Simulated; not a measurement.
# Scatterers in a As chain started as a strip of triangles, part 2 of 3

Which defect blocks the current most, and in which spin?

DFT PBE, plane waves, PAW; relaxation of a chain's period (the session's first sound run).

So far. Step 2 (Relaxation of atoms and period): The cell's length comes to 2.586 Å with no moment.

## 3. The wire at its relaxed period

This step: DFT PBE, plane waves, PAW; channels and complex bands of a perfect chain.

At the relaxed period the Bloch states of the perfect chain are found at each energy: those that move forward count the open channels, and those that decay describe how a disturbance dies away inside the wire itself. An energy step of 0.035 eV is under the 0.039 eV that the program asks for its thermal average at 300 K.

input.yaml reads:

```yaml
crystal:
  lattice:
    - [9.0, 0.0, 0.0]
    - [0.0, 7.5, 0.0]
    - [0.0, 0.0, 2.586277016]
  atoms:
    - { symbol: As, position: [0.374392725, 0.5, 0.0] }
    - { symbol: As, position: [0.625607275, 0.5, 0.5] }
kpoints:
  mp_grid: { grid: [1, 1, 31] }
scf:
  occupations: { method: fermi_dirac, width: 0.05 }
hamiltonian:
  xc: pbe
output:
  transmission:
    e_range: [-2, 2]
    de: 0.035
    kmesh: [1, 1]
    reduced_basis: true
    leads: [[0, 0]]
```

The run is started by

```sh
$ dft run input.yaml --threads 4 --pin off --max-ram 8192MiB --backend cpu --events-out ev --progress --plain --runs-dir out
```

Numbers of over 12 decimals in the logs are rounded to 6 here.

Log:

```text
[...]
Crystal: 2 atoms, lattice volume = 174.574 Å³
Basis set: ecut = 420 eV, 3435 PW (Γ)
Bands: 19, of which v1, the nominal top of the filled ones, is band 15 counted from 1 (14 counted from 0)
Symmetry: 8 space group operations
[...]
k-points: 16 of 31
[...]
SCF iter   1: F=—  HF=-9710.595422 eV  |F-HF|=—  |Δ(HF+E_count)|=         —  Δρ=2.65e-3  dr2=3.50e-2  ethr=1.77e-3  ⟨swp⟩=6.4  Hψ=1497  notcnv=0
[...]
SCF iter   7: F=-9710.593566 eV  HF=-9710.593566 eV  |F-HF|=3.86e-9  |Δ(HF+E_count)|=   8.50e-8  Δρ=1.69e-6  dr2=4.48e-9  ethr=2.21e-10  ⟨swp⟩=4.0  Hψ=958  notcnv=0
SCF 1 converged in 7 iterations: F = -9710.593566 eV  dr2 = 4.48e-9
[...]
transmission: 4 of 24 steps passed
transmission: 8 of 24 steps passed
[...]
transmission: 24 of 24 steps passed
SCF converged after 7 iterations
Free energy (F): -9710.593566 eV
[...]
Internal energy: -9710.578916 eV  (E = F + TS)
E sigma→0 (E₀):  -9710.586241 eV
Entropy (-TS):   -0.014650 eV (-7.325 meV/atom)
Fermi energy:    -0.857303 eV
[...]
--- Band table (eV; the first three rows and the last of 16) ---
  k-point 0: bands = [... 11 lower, -11.6199, -4.8754, -4.2946, -1.7717, 1.0804, 2.3267, 3.4635, 4.4322]
  k-point 1: bands = [... 11 lower, -11.5982, -4.8528, -4.2721, -1.7510, 1.0973, 2.3498, 3.4865, 4.4553]
  k-point 2: bands = [... 11 lower, -11.5332, -4.7851, -4.2049, -1.6889, 1.1462, 2.4190, 3.5552, 4.2744]
  k-point 15: bands = [... 11 lower, -9.3426, -5.7799, -5.2537, 0.0006, 0.2029, 0.3231, 0.7494, 5.8462]
--- Transmission ---
  basis      : 595 plane waves across, 4 finite elements along
  points     : 1, standing for a mesh of 1 x 1
  filling    : by the input's occupations and mesh, since the crystals that have channels conduct as metals do. If one of these is a semiconductor, that mesh has misplaced its level
  energies   : 115 from -2.000000 to 1.990000 eV about the Fermi level, 0.035000 eV apart; the leads are filled to 0.000000 eV, and channels, transmission and decay are at -0.005000 eV
  crystal 0  : As2, at the sites [0, 0], period 2.5863 Å: whole cells are its period
    offset         : up to 0.0000 Å between an atom of the period and one for which it stands
    filled         : 23.6 meV over the level at which it is neutral
    channels       : 5.000000e0 a spin
    conductance    : 5.7393e14 S/m² at 300 K; may be off by some 0.0 % by where its bands' edges are placed, 0.0 % from the distance to neutral
```

Elapsed: 22 s, on 4 threads of Arm Neoverse V2, shared host; peak memory 0.72 GiB; 78 s of CPU time.

Reading the cycles: dr2 is the Hartree energy of the density residual (eV), the measure of convergence; HF is the Harris–Foulkes estimate of the energy, which meets the free energy F at convergence.

Numbers from this step:

| Item | Value |
| --- | --- |
| energy at zero smearing | -9710.5862 eV |
| channels at the energy nearest the Fermi level, one spin | 5 |
| conductance of the lead as this run defines it | 5.000 G₀ |
| band gap | 0 eV |

Open channels of the lead, one spin against energy, zero at the Fermi level:

```csv
energy (eV),"open channels of the lead, one spin"
-2.000,4
-1.895,2
-1.790,2
-1.685,2
-1.615,2
-1.510,2
-1.405,2
-1.300,2
-1.195,2
-1.090,2
-0.985,2
-0.915,2
-0.810,3
-0.705,3
-0.600,3
-0.495,3
-0.390,5
-0.285,5
-0.215,5
-0.110,5
-0.005,5
0.100,5
0.205,5
0.310,5
0.415,5
0.485,5
0.590,5
0.695,5
0.800,5
0.905,5
1.010,5
1.115,5
1.185,5
1.290,5
1.395,5
1.500,3
1.605,3
1.710,3
1.815,3
1.885,3
```

The slowest values at each energy, most degenerate partners merged, listed up to 1.5 1/Å. The Im kz of the slowest decaying states by energy, zero at the Fermi level:

```csv
energy (eV),decay 1 (Å⁻¹),decay 2 (Å⁻¹),decay 3 (Å⁻¹),decay 4 (Å⁻¹)
-2.000,0.556,1.06,1.17,1.29
-1.790,0.0668,0.501,1.04,1.15
-1.615,0.0854,0.449,1.01,1.13
-1.405,0.0959,0.377,0.984,1.10
-1.195,0.0983,0.286,0.955,1.08
-0.985,0.0935,0.144,0.925,1.05
-0.810,0.0838,0.898,1.03,1.16
-0.600,0.0621,0.866,1.00,1.14
-0.390,0.832,0.974,1.11,1.23
-0.215,0.802,0.950,1.09,1.21
-0.005,0.764,0.920,1.07,1.19
0.205,0.725,0.889,1.04,1.16
0.415,0.682,0.858,1.02,1.14
0.590,0.644,0.830,0.992,1.12
0.800,0.595,0.796,0.964,1.09
1.010,0.541,0.760,0.935,1.07
1.185,0.491,0.729,0.910,1.04
1.395,0.420,0.689,0.879,1.02
1.605,0.115,0.333,0.648,0.847
1.815,0.166,0.206,0.603,0.814
```

By hand: the program gives 5.7393 × 10^14 S/m² over the cell's cross-section of 67.50 Å² = 6.750 × 10^-19 m², so one cell conducts 3.874 × 10^-4 S. Divided by G0 = 2e²/h = 7.748 × 10^-5 S this is 5.00 G0, a resistance of 2.58 kΩ.

At the computed energy nearest the Fermi level there are 5 channels a spin, and the thermal average gives 5.00 G₀.

## 4. Relaxation of the scattering region

This step: DFT PBE, plane waves, PAW; relaxation of a junction in a chain, ends held.

System of this step: As chain started as a strip of triangles, one As replaced by C. The cell holds 18 atoms: 17 As and 1 C. Its edges and angles: a = 9.000 Å, b = 7.500 Å, c = 23.276 Å, α = 90.0°, β = 90.0°, γ = 90.0°. Regions: held atoms, 12 atoms (12 As); free atoms, 6 atoms (5 As and 1 C). Vacuum lies along a and b. The structure's axis is c.

6 atoms at the defect are free to relax, while 12 stay where the perfect chain has them, so that the ends still repeat as a lead.

input.yaml reads:

```yaml
crystal:
  lattice:
    - [9.0, 0.0, 0.0]
    - [0.0, 7.5, 0.0]
    - [0.0, 0.0, 23.2764931437]
  atoms:
    - { symbol: As, position: [0.374392725, 0.5, 0.0] }
    - { symbol: As, position: [0.625607275, 0.5, 0.055555556] }
    - { symbol: As, position: [0.374392725, 0.5, 0.111111111] }
    - { symbol: As, position: [0.625607275, 0.5, 0.166666667] }
    - { symbol: As, position: [0.374392725, 0.5, 0.222222222] }
    - { symbol: As, position: [0.625607275, 0.5, 0.277777778] }
    - { symbol: As, position: [0.374392725, 0.5, 0.333333333] }
    - { symbol: As, position: [0.625607275, 0.5, 0.388888889] }
    - { symbol: C, position: [0.374392725, 0.5, 0.444444444] }
    - { symbol: As, position: [0.625607275, 0.5, 0.5] }
    - { symbol: As, position: [0.374392725, 0.5, 0.555555556] }
    - { symbol: As, position: [0.625607275, 0.5, 0.611111111] }
    - { symbol: As, position: [0.374392725, 0.5, 0.666666667] }
    - { symbol: As, position: [0.625607275, 0.5, 0.722222222] }
    - { symbol: As, position: [0.374392725, 0.5, 0.777777778] }
    - { symbol: As, position: [0.625607275, 0.5, 0.833333333] }
    - { symbol: As, position: [0.374392725, 0.5, 0.888888889] }
    - { symbol: As, position: [0.625607275, 0.5, 0.944444444] }
kpoints:
  mp_grid: { grid: [1, 1, 3] }
scf:
  occupations: { method: fermi_dirac, width: 0.05 }
hamiltonian:
  xc: pbe
relax:
  constraints: [{ sites: [0, 1, 2, 3, 4, 5, 12, 13, 14, 15, 16, 17] }]
  f_tol: 0.03
  max_steps: 40
```

Log:

```text
Warning: crystal.symmetry: narrowed to the stabiliser of the relax constraints — unitary ops 4 → 2; lowered at sites 5, 11 (the operations that carried what is held of a site onto what its image site leaves free; the constrained walk keeps no symmetry that its constraints do not admit)
[...]
Crystal: 18 atoms, lattice volume = 1571.163 Å³
Basis set: ecut = 420 eV, 30727 PW (Γ), exchange–correlation on 128×108×320 points (8 copies of the dense FFT grid, shifted against one another)
Bands: 156, of which v1, the nominal top of the filled ones, is band 130 counted from 1 (129 counted from 0)
Symmetry: 2 space group operations
k-points: 2 of 3 (time reversal used)
[...]
SCF iter   1: F=—  HF=-82785.457480 eV  |F-HF|=—  |Δ(HF+E_count)|=         —  Δρ=3.04e-3  dr2=4.05e-1  ethr=1.77e-3  ⟨swp⟩=6.0  Hψ=1008  notcnv=0  defer=17
[...]
SCF iter   7: F=-82785.437612 eV  HF=-82785.437618 eV  |F-HF|=6.10e-6  |Δ(HF+E_count)|=   1.67e-6  Δρ=7.84e-6  dr2=7.28e-6  ethr=8.69e-9  ⟨swp⟩=4.0  Hψ=917  notcnv=0
SCF 1 converged in 7 iterations: F = -82785.437612 eV  dr2 = 7.28e-6
[...]
relax step   1: F+E_penalty+E_count = -82785.43761150 eV  Δ(F+E_penalty+E_count) = +0.000e0 eV  max|allowed force component| = 2.107e0 eV/Å  Δτ_max = 0.0000 Å  (7 SCF iters, dr2 threshold 2.25e-5 eV, accepted)
[...]
SCF iter   1: F=—  HF=-82786.326861 eV  |F-HF|=—  |Δ(HF+E_count)|=         —  Δρ=4.26e-3  dr2=5.87e-1  ethr=1.96e-4  ⟨swp⟩=1.5  Hψ=938  notcnv=0  defer=22
eigensolver tolerance schedule calibrated: the retry pair's looser diagonalisation under-reported the residual by θ = 0.13 (0.11/decade); ethr = c·dr2/N_el runs at the constant in force after the calibration composes with the one it found (an armed cap, an earlier calibration), c = 7.9e-2
[...]
SCF iter   2: F=—  HF=-82786.264525 eV  |F-HF|=—  |Δ(HF+E_count)|=   6.23e-2  Δρ=8.73e-4  dr2=1.31e-2  ethr=1.79e-4  ⟨swp⟩=2.5  Hψ=377  notcnv=0  defer=22
[...]
SCF iter   6: F=-82786.267771 eV  HF=-82786.267773 eV  |F-HF|=2.28e-6  |Δ(HF+E_count)|=   1.09e-7  Δρ=1.04e-5  dr2=4.45e-6  ethr=1.49e-8  ⟨swp⟩=4.0  Hψ=847  notcnv=0
SCF 2 converged in 6 iterations: F = -82786.267771 eV  dr2 = 4.45e-6
[...]
relax step   2: F+E_penalty+E_count = -82786.26777081 eV  Δ(F+E_penalty+E_count) = -8.302e-1 eV  max|allowed force component| = 2.160e0 eV/Å  Δτ_max = 0.1950 Å  (6 SCF iters, dr2 threshold 1.00e-4 eV, accepted)
SCF iter   1: F=—  HF=-82786.909582 eV  |F-HF|=—  |Δ(HF+E_count)|=         —  Δρ=4.78e-3  dr2=6.03e-1  ethr=1.97e-3  ⟨swp⟩=3.5  Hψ=588  notcnv=0  defer=23
[...]
SCF iter   6: F=-82786.810910 eV  HF=-82786.810916 eV  |F-HF|=5.44e-6  |Δ(HF+E_count)|=   8.84e-7  Δρ=1.49e-5  dr2=9.39e-6  ethr=2.53e-8  ⟨swp⟩=4.0  Hψ=905  notcnv=0
SCF 3 converged in 6 iterations: F = -82786.810910 eV  dr2 = 9.39e-6
[...]
relax step   3: F+E_penalty+E_count = -82786.81091014 eV  Δ(F+E_penalty+E_count) = -5.431e-1 eV  max|allowed force component| = 1.323e0 eV/Å  Δτ_max = 0.1951 Å  (6 SCF iters, dr2 threshold 1.00e-4 eV, accepted)
[... from here on, the SCF cycles and remarks between the steps are left out ...]
relax step   4: F+E_penalty+E_count = -82787.04750603 eV  Δ(F+E_penalty+E_count) = -2.366e-1 eV  max|allowed force component| = 9.076e-1 eV/Å  Δτ_max = 0.1949 Å  (6 SCF iters, dr2 threshold 1.00e-4 eV, accepted)
relax step   5: F+E_penalty+E_count = -82787.27187681 eV  Δ(F+E_penalty+E_count) = -2.244e-1 eV  max|allowed force component| = 9.015e-1 eV/Å  Δτ_max = 0.1958 Å  (6 SCF iters, dr2 threshold 1.00e-4 eV, accepted)
relax step   6: F+E_penalty+E_count = -82787.43308593 eV  Δ(F+E_penalty+E_count) = -1.612e-1 eV  max|allowed force component| = 5.001e-1 eV/Å  Δτ_max = 0.2000 Å  (6 SCF iters, dr2 threshold 1.00e-4 eV, accepted)
relax step   7: F+E_penalty+E_count = -82787.62572203 eV  Δ(F+E_penalty+E_count) = -1.926e-1 eV  max|allowed force component| = 1.361e0 eV/Å  Δτ_max = 0.1959 Å  (6 SCF iters, dr2 threshold 7.70e-5 eV, accepted)
relax step   8: F+E_penalty+E_count = -82788.17926170 eV  Δ(F+E_penalty+E_count) = -5.535e-1 eV  max|allowed force component| = 9.794e-1 eV/Å  Δτ_max = 0.1948 Å  (6 SCF iters, dr2 threshold 1.00e-4 eV, accepted)
relax step   9: F+E_penalty+E_count = -82788.39018963 eV  Δ(F+E_penalty+E_count) = -2.109e-1 eV  max|allowed force component| = 1.948e0 eV/Å  Δτ_max = 0.1949 Å  (5 SCF iters, dr2 threshold 1.00e-4 eV, accepted)
relax step  10: F+E_penalty+E_count = -82788.62607989 eV  Δ(F+E_penalty+E_count) = -2.359e-1 eV  max|allowed force component| = 3.539e-1 eV/Å  Δτ_max = 0.1932 Å  (5 SCF iters, dr2 threshold 1.00e-4 eV, accepted)
relax step  11: F+E_penalty+E_count = -82788.68202716 eV  Δ(F+E_penalty+E_count) = -5.595e-2 eV  max|allowed force component| = 6.528e-1 eV/Å  Δτ_max = 0.0892 Å  (6 SCF iters, dr2 threshold 7.83e-6 eV, accepted)
relax step  12: F+E_penalty+E_count = -82788.86241798 eV  Δ(F+E_penalty+E_count) = -1.804e-1 eV  max|allowed force component| = 5.764e-1 eV/Å  Δτ_max = 0.1938 Å  (7 SCF iters, dr2 threshold 2.66e-5 eV, accepted)
relax step  13: F+E_penalty+E_count = -82789.08412658 eV  Δ(F+E_penalty+E_count) = -2.217e-1 eV  max|allowed force component| = 6.582e-1 eV/Å  Δτ_max = 0.1948 Å  (6 SCF iters, dr2 threshold 1.00e-4 eV, accepted)
relax step  14: F+E_penalty+E_count = -82789.22934474 eV  Δ(F+E_penalty+E_count) = -1.452e-1 eV  max|allowed force component| = 6.110e-1 eV/Å  Δτ_max = 0.1951 Å  (6 SCF iters, dr2 threshold 1.00e-4 eV, accepted)
relax step  15: F+E_penalty+E_count = -82789.31161658 eV  Δ(F+E_penalty+E_count) = -8.227e-2 eV  max|allowed force component| = 3.571e-1 eV/Å  Δτ_max = 0.2000 Å  (5 SCF iters, dr2 threshold 1.00e-4 eV, accepted)
relax step  16: F+E_penalty+E_count = -82789.35251061 eV  Δ(F+E_penalty+E_count) = -4.089e-2 eV  max|allowed force component| = 6.556e-1 eV/Å  Δτ_max = 0.1952 Å  (6 SCF iters, dr2 threshold 4.35e-5 eV, accepted)
relax step  17: F+E_penalty+E_count = -82789.41438703 eV  Δ(F+E_penalty+E_count) = -6.188e-2 eV  max|allowed force component| = 3.613e-1 eV/Å  Δτ_max = 0.1946 Å  (5 SCF iters, dr2 threshold 1.00e-4 eV, accepted)
relax step  18: F+E_penalty+E_count = -82789.46749655 eV  Δ(F+E_penalty+E_count) = -5.311e-2 eV  max|allowed force component| = 3.373e-1 eV/Å  Δτ_max = 0.1944 Å  (6 SCF iters, dr2 threshold 3.96e-5 eV, accepted)
relax step  19: F+E_penalty+E_count = -82789.54297126 eV  Δ(F+E_penalty+E_count) = -7.547e-2 eV  max|allowed force component| = 2.968e-1 eV/Å  Δτ_max = 0.1949 Å  (7 SCF iters, dr2 threshold 3.46e-5 eV, accepted)
relax step  20: F+E_penalty+E_count = -82789.63697374 eV  Δ(F+E_penalty+E_count) = -9.400e-2 eV  max|allowed force component| = 1.885e-1 eV/Å  Δτ_max = 0.1967 Å  (7 SCF iters, dr2 threshold 6.82e-5 eV, accepted)
relax step  21: F+E_penalty+E_count = -82789.72520127 eV  Δ(F+E_penalty+E_count) = -8.823e-2 eV  max|allowed force component| = 2.421e-1 eV/Å  Δτ_max = 0.1946 Å  (8 SCF iters, dr2 threshold 1.43e-5 eV, accepted)
relax step  22: F+E_penalty+E_count = -82789.80999795 eV  Δ(F+E_penalty+E_count) = -8.480e-2 eV  max|allowed force component| = 2.390e-1 eV/Å  Δτ_max = 0.1950 Å  (7 SCF iters, dr2 threshold 2.36e-5 eV, accepted)
relax step  23: F+E_penalty+E_count = -82789.88673936 eV  Δ(F+E_penalty+E_count) = -7.674e-2 eV  max|allowed force component| = 3.269e-1 eV/Å  Δτ_max = 0.1949 Å  (7 SCF iters, dr2 threshold 5.57e-5 eV, accepted)
relax step  24: F+E_penalty+E_count = -82789.95961830 eV  Δ(F+E_penalty+E_count) = -7.288e-2 eV  max|allowed force component| = 2.039e-1 eV/Å  Δτ_max = 0.2000 Å  (6 SCF iters, dr2 threshold 1.00e-4 eV, accepted)
relax step  25: F+E_penalty+E_count = -82790.00907842 eV  Δ(F+E_penalty+E_count) = -4.946e-2 eV  max|allowed force component| = 1.023e-1 eV/Å  Δτ_max = 0.1920 Å  (7 SCF iters, dr2 threshold 1.62e-5 eV, accepted)
relax step  26: F+E_penalty+E_count = -82790.03413911 eV  Δ(F+E_penalty+E_count) = -2.506e-2 eV  max|allowed force component| = 1.029e-1 eV/Å  Δτ_max = 0.2000 Å  (8 SCF iters, dr2 threshold 2.63e-6 eV, accepted)
relax step  27: F+E_penalty+E_count = -82790.04909668 eV  Δ(F+E_penalty+E_count) = -1.496e-2 eV  max|allowed force component| = 1.480e-1 eV/Å  Δτ_max = 0.1941 Å  (9 SCF iters, dr2 threshold 2.66e-6 eV, accepted)
relax step  28: F+E_penalty+E_count = -82790.05358329 eV  Δ(F+E_penalty+E_count) = -4.487e-3 eV  max|allowed force component| = 9.010e-2 eV/Å  Δτ_max = 0.0920 Å  (7 SCF iters, dr2 threshold 2.19e-5 eV, accepted)
relax step  29: F+E_penalty+E_count = -82790.05433706 eV  Δ(F+E_penalty+E_count) = -7.538e-4 eV  max|allowed force component| = 5.303e-2 eV/Å  Δτ_max = 0.0178 Å  (7 SCF iters, dr2 threshold 3.01e-6 eV, accepted)
relax step  30: F+E_penalty+E_count = -82790.05448150 eV  Δ(F+E_penalty+E_count) = -1.444e-4 eV  max|allowed force component| = 3.509e-2 eV/Å  Δτ_max = 0.0378 Å  (8 SCF iters, dr2 threshold 9.74e-7 eV, accepted)
SCF iter   1: F=—  HF=-82790.054714 eV  |F-HF|=—  |Δ(HF+E_count)|=         —  Δρ=2.30e-4  dr2=1.34e-3  ethr=3.34e-6  ⟨swp⟩=2.0  Hψ=490  notcnv=0  defer=28
[...]
SCF iter   7: F=-82790.054661 eV  HF=-82790.054662 eV  |F-HF|=4.52e-8  |Δ(HF+E_count)|=   7.03e-9  Δρ=9.86e-7  dr2=5.63e-8  ethr=3.86e-11  ⟨swp⟩=4.0  Hψ=926  notcnv=0
SCF 31 converged in 7 iterations: F = -82790.054661 eV  dr2 = 5.63e-8
relax step  31: F+E_penalty+E_count = -82790.05466149 eV  Δ(F+E_penalty+E_count) = -1.800e-4 eV  max|allowed force component| = 1.046e-2 eV/Å  Δτ_max = 0.0138 Å  (7 SCF iters, accepted)
SCF converged after 7 iterations
Free energy (F): -82790.054661 eV
[...]
Internal energy: -82789.904332 eV  (E = F + TS)
E sigma→0 (E₀):  -82789.979497 eV
Entropy (-TS):   -0.150330 eV (-8.352 meV/atom)
Fermi energy:    -1.088217 eV
[...]
--- Forces (eV/Å), atoms counted from 1 ---
  atom   1  As     0.51529549     0.00000000    -0.37087915
  atom   2  As    -0.58509199     0.00000000     0.52252966
  atom   3  As     0.19794929     0.00000000     0.31712589
  atom   4  As    -0.31817710     0.00000000    -0.23176286
  atom   5  As     1.28210192     0.00000000    -0.00699547
  atom   6  As    -0.83801984     0.00000000     0.24071346
  atom   7  As    -0.00050529     0.00000000     0.00408529
  atom   8  As    -0.00100418     0.00000000    -0.00017205
  atom   9  C      0.01045728     0.00000000    -0.00156025
  atom  10  As     0.00126516     0.00000000    -0.00472680
  atom  11  As    -0.00744923     0.00000000     0.00723372
  atom  12  As    -0.00218569     0.00000000    -0.00097634
  atom  13  As     1.05363447     0.00000000     1.57876654
  atom  14  As    -0.46898953     0.00000000    -1.35249024
  atom  15  As    -0.50959179     0.00000000    -0.71378533
  atom  16  As    -0.47496785     0.00000000     0.25068256
  atom  17  As     0.16227621     0.00000000    -0.36124485
  atom  18  As    -0.01695403     0.00000000     0.12348233
  max |Σ_I F_I| component: 4.33e-5 eV/Å
--- Relaxed structure (31 steps of the walk, 31 accepted, 0 SCFs on fresh bases) ---
  F+E_penalty+E_count = -82790.05466149 eV   max|allowed force component| = 1.046e-2 eV/Å
  atoms:
    - { symbol: As, position: [0.374393, 0.5, -5.555553914281407e-11] }
    - { symbol: As, position: [0.625607275, 0.5, 0.055556] }
    - { symbol: As, position: [0.374393, 0.5, 0.111111] }
    - { symbol: As, position: [0.625607275, 0.5, 0.166667] }
    - { symbol: As, position: [0.374393, 0.5, 0.222222] }
    - { symbol: As, position: [0.625607275, 0.5, 0.277778] }
    - { symbol: As, position: [0.531600, 0.5, 0.374096] }
    - { symbol: As, position: [0.770440, 0.5, 0.417478] }
    - { symbol: C, position: [0.734170, 0.5, 0.496940] }
    - { symbol: As, position: [0.913416, 0.5, 0.539415] }
    - { symbol: As, position: [0.554208, 0.5, 0.545647] }
    - { symbol: As, position: [0.736087, 0.5, 0.619078] }
    - { symbol: As, position: [0.374393, 0.5, 0.666667] }
    - { symbol: As, position: [0.625607275, 0.5, 0.722222] }
    - { symbol: As, position: [0.374393, 0.5, 0.777778] }
    - { symbol: As, position: [0.625607275, 0.5, 0.833333] }
    - { symbol: As, position: [0.374393, 0.5, 0.888889] }
    - { symbol: As, position: [0.625607275, 0.5, 0.944444] }
```

The job ended after 4.3 min (4 threads; peak memory 2.2 GiB; 17 min of CPU time).

Relaxation path (22 of 31):

```csv
step,energy less that of the first step (eV),largest force component (eV/Å)
1,0.0000,2.1072
2,-0.8302,2.1604
4,-1.6099,0.9076
5,-1.8343,0.9015
7,-2.1881,1.3609
8,-2.7417,0.9794
10,-3.1885,0.3539
11,-3.2444,0.6528
12,-3.4248,0.5764
14,-3.7917,0.6110
15,-3.8740,0.3571
17,-3.9768,0.3613
18,-4.0299,0.3373
20,-4.1994,0.1885
21,-4.2876,0.2421
22,-4.3724,0.2390
24,-4.5220,0.2039
25,-4.5715,0.1023
27,-4.6115,0.1480
28,-4.6160,0.0901
30,-4.6169,0.0351
31,-4.6170,0.0105
```

The atoms that moved most (Å):

```csv
atom,dx,dy,dz,length
C9,3.238,0.000,1.222,3.461
As10,2.590,0.000,0.917,2.748
As7,1.415,0.000,0.949,1.704
As11,1.618,0.000,-0.231,1.635
As8,1.303,0.000,0.665,1.464
As12,0.994,0.000,0.185,1.011
```

The relaxed structure:

```cif
data_structure
_symmetry_space_group_name_H-M 'P 1'
_symmetry_Int_Tables_number 1
_cell_length_a 9.0000
_cell_length_b 7.5000
_cell_length_c 23.2765
_cell_angle_alpha 90.000
_cell_angle_beta 90.000
_cell_angle_gamma 90.000
_cell_volume 1571.16
loop_
_atom_site_label
_atom_site_type_symbol
_atom_site_fract_x
_atom_site_fract_y
_atom_site_fract_z
_atom_site_occupancy
As1 As 0.37439 0.50000 0.00000 1
As2 As 0.62561 0.50000 0.05556 1
As3 As 0.37439 0.50000 0.11111 1
As4 As 0.62561 0.50000 0.16667 1
As5 As 0.37439 0.50000 0.22222 1
As6 As 0.62561 0.50000 0.27778 1
As7 As 0.53160 0.50000 0.37410 1
As8 As 0.77044 0.50000 0.41748 1
C9 C 0.73417 0.50000 0.49694 1
As10 As 0.91342 0.50000 0.53942 1
As11 As 0.55421 0.50000 0.54565 1
As12 As 0.73609 0.50000 0.61908 1
As13 As 0.37439 0.50000 0.66667 1
As14 As 0.62561 0.50000 0.72222 1
As15 As 0.37439 0.50000 0.77778 1
As16 As 0.62561 0.50000 0.83333 1
As17 As 0.37439 0.50000 0.88889 1
As18 As 0.62561 0.50000 0.94444 1
```

Numbers from this step:

| Quantity | Value |
| --- | --- |
| energy at zero smearing | -82789.9795 eV |

The largest force component on a free atom ends at 0.010 eV/Å, under the limit of 0.03. C ends nearest to As at 1.88 Å, As at 1.89 Å and As at 1.98 Å. 5 atoms of the wire itself, hydrogen apart, moved by over 0.45 Å, up to 2.75 Å.

(Continued in part 3 of 3.)

[Logs are printed without paths, hosts, clocks, repeated set-up lines and the standing remarks that a program may print on its own settings, such as how far it seeks lower states.]

[Hosts, paths, dates, database ids (printed as entryN), source tags and the programs' standing remarks are cut or masked in the printed files.]
